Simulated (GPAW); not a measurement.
## 2H-VSe2 monolayer: dipole along the normal against field, fitted and tested on a withheld row

System: 2H-VSe2 monolayer, 2 Se and 1 V in the cell. Cell as run: a = 3.344, b = 3.344, c = 19.203 Å, angles 90.0, 90.0, 120.0°, 3 atoms. From the study “2H-VSe2 monolayer in an electric field”.

Method: GPAW, PAW setups; layer in a repeated cell with vacuum, relaxation of atoms and in-plane cell; induced dipole against applied field (GPAW 26.7.0). Settings shared by all rows: cutoff 400 eV. One magnetic start was tried; another order may lie lower. The layer's cell and atoms come from the relaxation; spin-orbit coupling and temperature are left out.

The table, with one value held back:

| field (V/Å) | dipole along the normal (e·Å) |
| --- | --- |
| -0.2 | -0.0590 |
| -0.1 | -0.0295 |
| -0.05 | -0.0147 |
| 0 | 0.0001 |
| 0.05 | 0.0147 |
| 0.1 | 0.0295 |
| 0.2 | 0.0590 |
| 0.3 | ? |

Q: Fit the rows given and predict the dipole along the normal at field = 0.3 V/Å.

**Law.** In a weak field the induced dipole is proportional to the field, so the points should lie on a straight line whose intercept is the permanent dipole. In symbols, p = c0 + c1 F, with dipole along the normal in e·Å.

**Fit.** Least squares on 7 rows: the means are -3.9651e-18 for F and 1.4286e-5 for the value; the sums about the means are Sxx = 0.105 and Sxy = 0.03097. So c1 = Sxy/Sxx = 0.294952 and c0 = 1.4286e-5 − c1 × (-3.9651e-18) = 1.4286e-5.

| field (V/Å) | computed | fit | computed − fit |
| --- | --- | --- | --- |
| -0.2 | -0.0590 | -0.05898 | -0.00002 |
| -0.1 | -0.0295 | -0.02948 | -0.00002 |
| -0.05 | -0.0147 | -0.01473 | 0.00003 |
| 0 | 0.0001 | 0.00001 | 0.00009 |
| 0.05 | 0.0147 | 0.01476 | -0.00006 |
| 0.1 | 0.0295 | 0.02951 | -0.00001 |
| 0.2 | 0.0590 | 0.05900 | 0.00000 |

The slope, 0.295 e Å²/V, is the response of the cell; times 14.40 eV Å it is a polarisability volume α of 4.25 Å³. Over the cell's area of 9.682 Å², 4πα/A = 5.51 Å, which in a slab model is d (1 − 1/ε).

**Prediction.** At field = 0.3 V/Å the law predicts 0.08850 e·Å. The computed value is 0.0885 e·Å, within one unit of its last digit of the prediction. The row lies beyond the fitted rows, so this is an extrapolation. The miss is of the size of the rounding of the printed values.

Wall times in the study that this comes from, which may hold more runs than are used here (GPAW, whole script, PBE, spin-polarised, VSe2, 3 atoms, k-mesh 12×12, cutoff 400 eV): 8 runs, 57 s to 3.8 min each, on 1 thread of Arm Neoverse V1, shared host.

[Hosts, paths, dates, database ids (printed as entryN), source tags and the programs' standing remarks are cut or masked in the printed files.]
